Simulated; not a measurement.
**Kohn anomalies in Ta-W-Ta stack of (111) layers**

Wanted: frequencies of Ta-W-Ta stack of (111) layers solved wavevector by wavevector at several smearings. The first relaxation steps of the session are not shown, so no cell shown is the starting entry, unless a step says so.

Main program and level: unnamed code; DFT PBEsol, scalar-relativistic, plane waves, PAW; PAW set soft_1.

## Step 1: The cell after earlier relaxation steps

The cell holds 3 atoms: 2 Ta and 1 W. Cell: a = 2.772 Å, b = 2.772 Å, c = 32.995 Å, α = 90.0°, β = 90.0°, γ = 120.0°. Vacuum lies along c.

## Step 2: Tight relaxation

Phonons are second derivatives about the minimum, so the remaining forces must be small: the thresholds are tightened. Earlier relaxation steps are not shown.

Contents of input.yaml:

```yaml
crystal:
  lattice:
    - [2.7722478439, 0.0, 0.0]
    - [-1.386123922, 2.4008370584, 0.0]
    - [0.0, 0.0, 32.9945363865]
  atoms:
    - { symbol: Ta, position: [0.0, 0.0, 0.161184356] }
    - { symbol: W, position: [0.3333333333, 0.6666666667, 0.2363614057] }
    - { symbol: Ta, position: [0.6666666667, 0.3333333333, 0.3115384553] }
  periodic: [true, true, false]
kpoints:
  mp_grid: { grid: [12, 12, 1] }
hamiltonian:
  xc: pbesol
  pseudopotentials: { kind: paw, paw: { folder: soft_1 }, xc_functional: pbe }
scf:
  occupations: { method: methfessel_paxton, width: 0.2 }
output:
  forces: true
  stress: true
  eigenvalues: true
  write_density: true
  write_potential: true
  elf: true
  volumetric_format: npy
relax:
  adjacent_minimum: "off"
  f_tol: 0.001
  max_steps: 60
  cell: { stress_2d_tol: 0.002 }
```

On the command line:

```sh
> dft run input.yaml --threads 4 --pin off --max-ram 12288MiB --backend cpu --events-out ev --progress --plain --runs-dir out
```

Numbers of over 12 decimals in the logs are rounded to 6 here.

Output:

```text
[the first part of the log is left out]
  E_paw        = -24813.738143  (= ΣΔE_a)
  E_vpaw       = -374.247093  (= ΣTr[D̂ρ^β])
  E_aug_tail   = 0.000348  (compensation charges beyond the density's cutoff)
  E_ewald      = 60201.340275
  E_core_change = 0.649283  (= ΣΔE_core)
  E_smearing   = -0.003905  (= −TS)
  E_closure    = -0.000000  (closes the sum)
  Σ components = -29869.187996   (vs F -29869.187996, Δ=0.00e0)
--- Forces (eV/Å), atoms counted from 1 ---
  atom   1  Ta     0.00000000     0.00000000    -0.00000853
  atom   2  W      0.00000000     0.00000000     0.00000000
  atom   3  Ta    -0.00000000    -0.00000000     0.00000853
  max |Σ_I F_I| component: 2.31e-18 eV/Å
--- 2D stress c σ (N/m, compression-positive) ---
       -0.000084       0.000000      -0.000000
        0.000000      -0.000084      -0.000000
       -0.000000      -0.000000      -0.000000
  P = ½ c Tr σ = -0.0001 N/m
--- Band table (eV; the first three rows and the last of 19) ---
  k-point 0: bands = ["-78.8431", "-72.5386", "-72.5384", "-43.1943", "-42.4451", "-42.4451", "-39.1889", "-39.1437", "-38.2640", "-38.2640", "-38.2635", "-38.2635", "-13.3334", "-11.5754", "-10.8727", "-6.7280", "-6.4151", "-5.5174", "-5.4615", "-5.4615", "-4.9081", "-4.3860", "-4.3860", "-4.1781"]
  k-point 1: bands = ["-78.8363", "-72.5286", "-72.5284", "-43.1814", "-42.5277", "-42.4638", "-39.1717", "-39.1302", "-38.3758", "-38.3753", "-38.2888", "-38.2882", "-13.0386", "-11.2588", "-10.5401", "-6.6721", "-6.5065", "-5.7878", "-5.5052", "-5.1957", "-5.0245", "-4.6412", "-4.4744", "-4.1503"]
  k-point 2: bands = ["-78.8176", "-72.5013", "-72.5011", "-43.1459", "-42.7489", "-42.5144", "-39.1248", "-39.0931", "-38.6747", "-38.6717", "-38.3559", "-38.3551", "-12.2396", "-10.4508", "-9.6767", "-6.9743", "-6.5589", "-6.4829", "-5.4498", "-5.2409", "-5.2218", "-4.7854", "-4.4287", "-3.6588"]
  k-point 18: bands = ["-78.7275", "-72.3688", "-72.3688", "-43.2578", "-43.2578", "-42.9745", "-39.3510", "-39.3469", "-39.3469", "-39.3380", "-38.9050", "-38.9050", "-8.1218", "-8.1218", "-7.8857", "-7.2157", "-7.2157", "-5.8034", "-5.2977", "-5.2977", "-5.2909", "-5.2829", "-3.5558", "-3.5558"]
--- Relaxed structure (5 steps of the walk, 4 accepted, 1 SCFs on fresh bases) ---
  F+E_penalty+E_count = -29869.18799570 eV   max|allowed force component| = 8.535e-6 eV/Å   (the final SCF, on the basis selected at the relaxed cell)
  cell:  # Å, volume = 219.4920 Å³
    - [2.771552, 2.8860236143751542e-11, 0]
    - [-1.385776, 2.400235, 0]
    - [0, 0, 32.9945363865]
  atoms:
    - { symbol: Ta, position: [0, 0, 0.161147] }
    - { symbol: W, position: [0.333333, 0.666667, 0.236361] }
    - { symbol: Ta, position: [0.666667, 0.333333, 0.311576] }
```

The job ended after 15 s (4 threads of Arm Neoverse V1, shared host; peak memory 0.58 GiB; 58 s of CPU time).

Little changed from the start: no atom moved by 0.005 Å and no cell edge by 0.1 %.

This step gave:

| Property | Result |
| --- | --- |
| metallic on mesh | yes |
| gap on the k-mesh | 0 eV |

Electrostatic potential energy in the ca plane at fractional y = 0.333, with atoms of Ta within 0.2 Å of it. With pseudopotentials it is smooth inside the atoms' cores, unlike the true potential.

Ten even steps from '0' (-46 eV) to '9' (0 eV), each cell a mean:
```
99999999999987667898767888510157999999999999
99999999999998888999888887200026899999999999
99999999999998888999888987100016899999999999
99999999999998888999888887300026899999999999
99999999999987667888756788631258999999999999
99999999999875446887534688876788999999999999
99999999999875335787423688887889999999999999
99999999999875446887534688865678999999999999
```
Columns run along c (16.0 Å, from fractional 0.00 to 0.48 of the cell; values clipped at the 3rd and 97th percentile), rows up along a (2.8 Å). Atoms in or near the plane, at fractional coordinates: Ta at (0.31, 0.67).

ELF in the ca plane at fractional y = 0.333, with atoms of Ta within 0.2 Å of it. It is the smooth field of the valence electrons, not physical close to the nuclei.

Ten even steps from '0' (0.00) to '9' (0.71), each cell a mean:
```
00000001235443433444333453489852221100000000
00000001246666554455556774796983111000000000
00000001346777765555667874882793111000000000
00000001246665544455445664698982111000000000
00000001234433332343343354368732222100000000
00000001233324663343465334334334543100000000
00000001233225774343465335433456653100000000
00000001233324653343354244334334443100000000
```
Columns run along c (16.0 Å, from fractional 0.00 to 0.48 of the cell), rows up along a (2.8 Å). Atoms in or near the plane, at fractional coordinates: Ta at (0.31, 0.67).

Valence density in the ca plane at fractional y = 0.333, with atoms of Ta within 0.2 Å of it. It is the smooth field of the valence electrons, not physical close to the nuclei.

Ten steps, logarithmic in the rise over the least value, from '0' (0.0 e/Å³) to '9' (4.5 e/Å³), each cell a mean:
```
00000000001234554434455444689863210000000000
00000000001234444333444445799984210000000000
00000000001234444333444445899985210000000000
00000000001234444334444445799974210000000000
00000000001234554444565444578753210000000000
00000000001245765444676544455543210000000000
00000000001246776445677544444433210000000000
00000000001245765444676544456543210000000000
```
Columns run along c (16.0 Å, from fractional 0.00 to 0.48 of the cell), rows up along a (2.8 Å). Atoms in or near the plane, at fractional coordinates: Ta at (0.31, 0.67).

## Step 3: Phonons along a line: Fermi–Dirac smearing of 0.1 eV

The smearing blurs the Fermi surface that screens the phonons; a Fermi–Dirac width is an electronic temperature.

Contents of input.yaml:

```yaml
crystal:
  lattice:
    - [2.7715521569, 0.0, 0.0]
    - [-1.3857760785, 2.4002345758, 0.0]
    - [0.0, 0.0, 32.9945363865]
  atoms:
    - { symbol: Ta, position: [0.0, 0.0, 0.1611472321] }
    - { symbol: W, position: [0.3333333333, 0.6666666667, 0.2363614057] }
    - { symbol: Ta, position: [0.6666666667, 0.3333333333, 0.3115755792] }
  periodic: [true, true, false]
kpoints:
  mp_grid: { grid: [18, 18, 1] }
hamiltonian:
  xc: pbesol
  pseudopotentials: { kind: paw, paw: { folder: soft_1 }, xc_functional: pbe }
scf:
  occupations: { method: fermi_dirac, width: 0.1 }
output:
  eigenvalues: true
phonons:
  method: dfpt
  qpoints:
    - [0, 0, 0]
    - [0.166666667, 0.0, 0.0]
    - [0.333333333, 0.0, 0.0]
    - [0.5, 0.0, 0.0]
```

Output:

```text
Warning: crystal.symmetry: narrowed to the stabiliser of the run's FFT grids — unitary ops 12 → 6. A phonons.method: dfpt run fills in the rows of the dynamical matrix that it does not solve by its symmetry operations, which is exact only for operations that map its FFT grids onto themselves: filled in by any other, the frequencies could depend on the order in which like atoms are typed, or, by more than the grids' own error, on where the crystal sits among the grids' points. Excluded: 6 operations. The run can therefore solve more perturbations, solve them on more k-points, or both, and cost more. [rest of the remark cut]
The run solves and reports these wavevectors of phonons.qpoints, in the list's order, at another value: [0.166666667, 0.0, 0.0] as [0.166667, 0.0, 0.0], [0.333333333, 0.0, 0.0] as [0.333333, 0.0, 0.0].
[...]
Crystal: 3 atoms, lattice volume = 219.492 Å³
Basis set: ecut = 420 eV, 4323 PW (Γ), exchange–correlation on 40×40×450 points (8 copies of the dense FFT grid, shifted against one another)
Bands: 24, of which v1, the nominal top of the filled ones, is band 20 counted from 1 (19 counted from 0)
Symmetry: 12 space group operations
k-points: 37 of 324 (irreducible under 6 space group operations, time reversal used)
[...]
SCF iter   1: F=—  HF=-29870.862084 eV  |F-HF|=—  |Δ(HF+E_count)|=         —  Δρ=2.98e-2  dr2=1.10e1  ethr=3.10e-3  ⟨swp⟩=14.0  Hψ=15629  notcnv=0
automatic band count: the SCF goes on with 28 bands, as 24 were too few: they end inside the smearing window of the response
[...]
SCF iter   2: F=—  HF=-29869.750599 eV  |F-HF|=—  |Δ(HF+E_count)|=    1.11e0  Δρ=1.91e-2  dr2=5.17e0  ethr=3.10e-3  ⟨swp⟩=4.8  Hψ=3172  notcnv=0  defer=17
[...]
SCF iter  11: F=-29869.246059 eV  HF=-29869.246059 eV  |F-HF|=3.17e-10  |Δ(HF+E_count)|=   2.70e-9  Δρ=6.85e-8  dr2=9.20e-12  ethr=1.00e-12  ⟨swp⟩=17.7  Hψ=10413  notcnv=0
SCF 1 converged in 11 iterations: F = -29869.246059 eV  dr2 = 9.20e-12
[...]
NSCF: frozen V_eff on 37 k-points
WARN: eigensolver did not converge (k=1): 1 band(s) unlocked after 3 eigensolves, warm-restarted (20 sweeps on the last) at ethr=1.40e-12 eV (storage-precision floor; scheduled 1.00e-12 eV) (lowest unlocked band 27, counted from 0; max residual 6.80e-4 eV among the unlocked bands, 6.80e-4 eV over every band; other slots of this pass that fall short are told together in one closing line; warning suppressed until the next SCF loop or pass starts)
WARN: eigensolver did not converge in 8 slots of this pass, the one above among them; of largest residual over every band (k=1): 1 band(s) unlocked (lowest unlocked band 27, counted from 0; max residual 6.80e-4 eV among the unlocked bands, 6.80e-4 eV over every band); of lowest unlocked band (k=1): band 27
[...]
DFPT response loops at q = (0, 0, 0) (fractional): preconditioner auto → none (partly filled bands, converged f_vac=0.703); β = 0.50; Broyden in place of MSR1
[...]
SCF converged after 11 iterations
Free energy (F): -29869.246059 eV
[...]
Internal energy: -29869.106309 eV  (E = F + TS)
E sigma→0 (E₀):  -29869.176184 eV
Entropy (-TS):   -0.139750 eV (-46.583 meV/atom)
Fermi energy:    -5.171562 eV
[...]
--- Band table (eV; the first three rows and the last of 37) ---
  k-point 0: bands = [... 16 lower, -6.4551, -5.5332, -5.5033, -5.5033, -4.9311, -4.4149, -4.4149, -4.2040, ... 4 higher]
  k-point 1: bands = [... 16 lower, -6.4946, -5.6536, -5.5310, -5.3847, -4.9940, -4.5302, -4.3447, -4.3076, ... 4 higher]
  k-point 2: bands = [... 16 lower, -6.6034, -6.0478, -5.5020, -5.0932, -5.0342, -4.8520, -4.6768, -4.0172, ... 4 higher]
  k-point 36: bands = [... 16 lower, -7.2631, -5.8418, -5.3171, -5.3171, -5.3120, -5.3039, -3.5921, -3.5921, ... 4 higher]
--- Phonons (Γ-DFPT): 6 representative perturbations + reference (Σ response iterations 27) ---
  ASR residual: 4.113e-4 → 0.000e0 eV/Å²; symmetrization residual: 3.199e-5 eV/Å²
  The last average, over the group as it would stand without the narrowing to the FFT grids, took up to 1.653e-5 eV/Å² of the zone centre's force constants
  ASR residual per site (eV/Å²): 3.39e-4 4.11e-4 3.41e-4
  Γ frequencies (cm⁻¹): -47.84 -47.84 -38.40 -38.40 0.00 0.00 0.00 108.46 191.56
  non-analytic LO–TO correction: not included (Born effective charges unavailable; polar crystals: no LO–TO splitting at Γ)
--- Phonons (arbitrary-q DFPT): 4 explicit q-points ---
  q = [0, 0, 0] (of the zone-centre solve; hermiticity 3.89e-6, symmetrization 9.36e-12, taken by the last average 1.01e-6): -47.84 -47.84 -38.40 -38.40 -0.00 0.00 0.00 108.46 191.56
  q = [0.166667, 0, 0] (6 solved perturbations in 1485 linear systems a pass and spin channel, the states on 324 of 324 k-point pairs; hermiticity 1.13e-5, symmetrization 1.79e-9, taken by the last average 1.19e-6): -63.48 -33.64 -22.26 4.13 60.81 76.76 85.63 115.18 187.07
[...]
sum rule: each row above includes the acoustic sum rule's correction from the zone centre's row sums; it moved no ω² by more than (0.78 cm⁻¹)²
```

It took 13 min on 4 threads; peak memory 3.6 GiB; 53 min of CPU time.

Each wavevector solved by linear response. Table of frequency by |q| along the line; 7 of 9 lines:

```
|q| along the line (Å⁻¹)  mode 1 (cm⁻¹)  mode 2 (cm⁻¹)  mode 3 (cm⁻¹)  mode 4 (cm⁻¹)  mode 5 (cm⁻¹)  mode 6 (cm⁻¹)  mode 7 (cm⁻¹)
                   0.000          -47.8          -47.8          -38.4          -38.4              0              0              0
                   0.436          -63.5          -33.6          -22.3           4.13           60.8           76.8           85.6
                   0.873          -35.2           16.2           28.9           49.2           83.2            117            140
                   1.309           49.9           64.5           75.6           78.2           78.8            126            164
```

## Step 4: Phonons along a line: Fermi–Dirac smearing of 0.25 eV

Each wavevector is solved by itself, so no interpolation smooths a dip of the branch.

Edit input.yaml of step 3 so:

```diff
@@ -16,3 +16,3 @@
 scf:
-  occupations: { method: fermi_dirac, width: 0.1 }
+  occupations: { method: fermi_dirac, width: 0.25 }
 output:
```

Wider smearing eases the sum over k-points of a metal but moves the result away from its zero-temperature value.

Output:

```text
[...]
band count auto-derived: 27 (N_el = 40.0; filled up to band 20; 24 by the electrons, moments and atoms)
[...]
Crystal: 3 atoms, lattice volume = 219.492 Å³
Basis set: ecut = 420 eV, 4323 PW (Γ), exchange–correlation on 40×40×450 points (8 copies of the dense FFT grid, shifted against one another)
Bands: 27, of which v1, the nominal top of the filled ones, is band 20 counted from 1 (19 counted from 0)
Symmetry: 12 space group operations
k-points: 37 of 324 (irreducible under 6 space group operations, time reversal used)
[...]
SCF iter   1: F=—  HF=-29871.161146 eV  |F-HF|=—  |Δ(HF+E_count)|=         —  Δρ=2.93e-2  dr2=1.11e1  ethr=3.10e-3  ⟨swp⟩=12.6  Hψ=7779  notcnv=0
[...]
SCF iter  12: F=-29869.591125 eV  HF=-29869.591125 eV  |F-HF|=1.93e-10  |Δ(HF+E_count)|=  7.75e-10  Δρ=1.66e-8  dr2=7.70e-13  ethr=1.00e-12  ⟨swp⟩=14.5  Hψ=7853  notcnv=0
SCF 1 converged in 12 iterations: F = -29869.591125 eV  dr2 = 7.70e-13
[...]
SCF converged after 12 iterations
Free energy (F): -29869.591125 eV
[...]
Internal energy: -29868.803409 eV  (E = F + TS)
E sigma→0 (E₀):  -29869.197267 eV
Entropy (-TS):   -0.787716 eV (-262.572 meV/atom)
Fermi energy:    -5.108797 eV
[...]
--- Band table (eV; the first three rows and the last of 37) ---
  k-point 0: bands = [... 16 lower, -6.4271, -5.5203, -5.4514, -5.4514, -4.9119, -4.3776, -4.3776, -4.1700, ... 3 higher]
  k-point 1: bands = [... 16 lower, -6.4647, -5.6038, -5.5177, -5.3327, -4.9736, -4.4936, -4.3108, -4.2700, ... 3 higher]
  k-point 2: bands = [... 16 lower, -6.5656, -6.0012, -5.4876, -5.0722, -4.9822, -4.8161, -4.6429, -3.9777, ... 3 higher]
  k-point 36: bands = [... 16 lower, -7.2186, -5.8066, -5.2871, -5.2871, -5.2863, -5.2779, -3.5529, -3.5529, ... 3 higher]
[...]
ASR residual: 1.460e-3 → 0.000e0 eV/Å²; symmetrization residual: 5.734e-5 eV/Å²
[...]
ASR residual per site (eV/Å²): 1.05e-3 1.46e-3 1.01e-3
  Γ frequencies (cm⁻¹): -43.66 -43.66 -33.08 -33.08 0.00 0.00 0.00 106.32 187.37
[...]
--- Phonons (arbitrary-q DFPT): 4 explicit q-points ---
[...]
```

Wall time 14 min (4 threads); peak memory 3.6 GiB; 55 min of CPU time.

Each wavevector solved by linear response. Frequency against |q| along the line; 7 of 9 lines:

| \|q\| along the line (Å⁻¹) | mode 1 (cm⁻¹) | mode 2 (cm⁻¹) | mode 3 (cm⁻¹) | mode 4 (cm⁻¹) | mode 5 (cm⁻¹) | mode 6 (cm⁻¹) | mode 7 (cm⁻¹) |
| --- | --- | --- | --- | --- | --- | --- | --- |
| 0.000 | -43.7 | -43.7 | -33.1 | -33.1 | 0 | 0 | 0 |
| 0.436 | -52.9 | -28.3 | -8.67 | 16.4 | 67.5 | 80.0 | 87.5 |
| 0.873 | 9.55 | 27.2 | 51.8 | 63.3 | 83.7 | 128 | 150 |
| 1.309 | 55.7 | 70.3 | 76.7 | 86.2 | 86.9 | 130 | 169 |

Against step 3 (now smearing width 0.25 eV), the free energy moves by -115.0 meV an atom.

## Step 5: Phonons along a line: Fermi–Dirac smearing of 0.04 eV

The smearing blurs the Fermi surface that screens the phonons; a Fermi–Dirac width is an electronic temperature.

Edit input.yaml of step 4 so:

```diff
@@ -16,3 +16,3 @@
 scf:
-  occupations: { method: fermi_dirac, width: 0.25 }
+  occupations: { method: fermi_dirac, width: 0.04 }
 output:
```

Narrower smearing comes nearer the zero-temperature value but asks more of the mesh.

Output:

```text
[...]
Crystal: 3 atoms, lattice volume = 219.492 Å³
Basis set: ecut = 420 eV, 4323 PW (Γ), exchange–correlation on 40×40×450 points (8 copies of the dense FFT grid, shifted against one another)
Bands: 24, of which v1, the nominal top of the filled ones, is band 20 counted from 1 (19 counted from 0)
Symmetry: 12 space group operations
k-points: 37 of 324 (irreducible under 6 space group operations, time reversal used)
[...]
SCF iter   1: F=—  HF=-29870.818064 eV  |F-HF|=—  |Δ(HF+E_count)|=         —  Δρ=2.99e-2  dr2=1.08e1  ethr=3.10e-3  ⟨swp⟩=13.8  Hψ=7315  notcnv=0
[...]
SCF iter  12: F=-29869.185832 eV  HF=-29869.185832 eV  |F-HF|=2.18e-11  |Δ(HF+E_count)|=  9.46e-10  Δρ=3.75e-8  dr2=6.01e-12  ethr=1.00e-12  ⟨swp⟩=12.9  Hψ=8476  notcnv=0
SCF 1 converged in 12 iterations: F = -29869.185832 eV  dr2 = 6.01e-12
[...]
SCF converged after 12 iterations
Free energy (F): -29869.185832 eV
[...]
Internal energy: -29869.161847 eV  (E = F + TS)
E sigma→0 (E₀):  -29869.173839 eV
Entropy (-TS):   -0.023984 eV (-7.995 meV/atom)
Fermi energy:    -5.167857 eV
[...]
--- Band table (eV; the first three rows and the last of 37) ---
  k-point 0: bands = [... 16 lower, -6.4502, -5.5254, -5.5109, -5.5109, -4.9259, -4.4082, -4.4082, -4.1951]
  k-point 1: bands = [... 16 lower, -6.4904, -5.6601, -5.5231, -5.3923, -4.9892, -4.5232, -4.3359, -4.3012]
  k-point 2: bands = [... 16 lower, -6.6016, -6.0525, -5.4939, -5.0883, -5.0417, -4.8446, -4.6684, -4.0118]
  k-point 36: bands = [... 16 lower, -7.2684, -5.8350, -5.3089, -5.3089, -5.3022, -5.2940, -3.5900, -3.5900]
[...]
ASR residual: 2.476e-4 → 0.000e0 eV/Å²; symmetrization residual: 9.615e-5 eV/Å²
[...]
ASR residual per site (eV/Å²): 1.29e-4 2.48e-4 1.27e-4
  Γ frequencies (cm⁻¹): -47.36 -47.36 -40.73 -40.73 0.00 0.00 0.00 108.39 192.42
[...]
--- Phonons (arbitrary-q DFPT): 4 explicit q-points ---
[...]
```

Elapsed: 13 min, on 4 threads; peak memory 3.3 GiB; 51 min of CPU time.

[end of part 1 of 2]

[Logs are printed without paths, hosts, clocks, repeated set-up lines and the standing remarks that a program may print on its own settings, such as how far it seeks lower states.]

[Hosts, paths, dates, database ids (printed as entryN), source tags and the programs' standing remarks are cut or masked in the printed files.]
